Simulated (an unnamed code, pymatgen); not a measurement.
# LaGe₂Pb₂: calculated diffraction lines

Space group I4/mmm (no. 139), a = 4.5468 Å, c = 13.8687 Å.

| site | atom | x | y | z |
| --- | --- | --- | --- | --- |
| 4d | Pb | 0 | 1/2 | 1/4 |
| 2a | La | 0 | 0 | 0 |
| 4e | Ge | 0 | 0 | 0.4126 |

The structure is made up (other elements in a known structure type) and was relaxed with DFT (PBE) in that symmetry; it need not be stable.

Q: Which lines appear with neutrons of λ = 1.5402 Å between 5° and 70°, and how strong are they (lines of intensity 0.5 or more; isotropic B of 0.23 Å² (Pb), 0.23 Å² (La) and 0.38 Å² (Ge))?

| 2θ (°) | d (Å) | I | hkl |
| --- | --- | --- | --- |
| 12.752 | 6.9343 | 1.1 | 002 |
| 20.535 | 4.3205 | 5.9 | 101 |
| 25.666 | 3.4672 | 9.0 | 004 |
| 27.486 | 3.2416 | 9.3 | 103 |
| 27.717 | 3.2151 | 1.7 | 110 |
| 30.618 | 2.9168 | 100.0 | 112 |
| 37.958 | 2.3679 | 30.3 | 105 |
| 38.133 | 2.3575 | 22.5 | 114 |
| 38.922 | 2.3114 | 9.5 | 006 |
| 39.601 | 2.2734 | 48.7 | 200 |
| 45.012 | 2.0119 | 2.6 | 211 |
| 47.791 | 1.9012 | 11.4 | 204 |
| 48.452 | 1.8768 | 4.4 | 116 |
| 48.881 | 1.8613 | 6.4 | 213 |
| 50.174 | 1.8163 | 14.4 | 107 |
| 52.747 | 1.7336 | 3.8 | 008 |
| 56.016 | 1.6399 | 30.2 | 215 |
| 56.736 | 1.6208 | 19.4 | 206 |
| 57.248 | 1.6075 | 25.4 | 220 |
| 60.621 | 1.5259 | 6.1 | 118 |
| 61.480 | 1.5066 | 0.7 | 301 |
| 63.747 | 1.4584 | 7.1 | 224 |
| 64.651 | 1.4402 | 2.0 | 303 |
| 64.770 | 1.4378 | 0.7 | 310 |
| 65.735 | 1.4190 | 18.4 | 217 |
| 66.322 | 1.4079 | 51.0 | 312 |
| 67.924 | 1.3785 | 10.1 | 208 |

The strongest lines are 112 at 30.62°, 312 at 66.32° and 200 at 39.60°. Calculated with pymatgen: kinematic powder neutron diffraction, constant wavelength, bound coherent scattering lengths of natural elements, Lorentz factor 1/(sin² θ cos θ), nuclear scattering alone.

Intensity goes as |F|² × multiplicity × Lorentz factor, with F = Σ b exp(−B s²) × Σ exp 2πi(hx + ky + lz) over the elements, s = sin θ/λ (b in fm):

| hkl | s (Å⁻¹) | Pb: b·T × phase sum | La: b·T × phase sum | Ge: b·T × phase sum | abs F | m | L | I |
| --- | --- | --- | --- | --- | --- | --- | --- | --- |
| 112 | 0.171 | 9.34 × (4.00) | 8.18 × (2.00) | 8.09 × (1.82) | 68.5 | 8 | 14.9 | 100.0 |
| 006 | 0.216 | 9.30 × (-4.00) | 8.15 × (2.00) | 8.04 × (-3.95) | 52.7 | 2 | 9.6 | 9.5 |
| 213 | 0.269 | 9.25 × (0.00) | 8.10 × (2.00) | 7.96 × (0.30) | 18.6 | 16 | 6.4 | 6.4 |

For 112, |F| is 80 % of what all atoms in phase would give; for 213 it is 22 %.

Run times and hardware (LaGe2Pb2), all on 4 threads of Arm Neoverse V2, shared host:

| program | run | level | atoms | k-mesh | cutoff | wall time |
| --- | --- | --- | --- | --- | --- | --- |
| pymatgen | neutron powder pattern | – | – | – | – | 1.5 s |
| unnamed code | cell relaxation | PBE | 5 | 8×8×8 | 420 eV | 80 s |

[A formula made up here can match a known compound.]
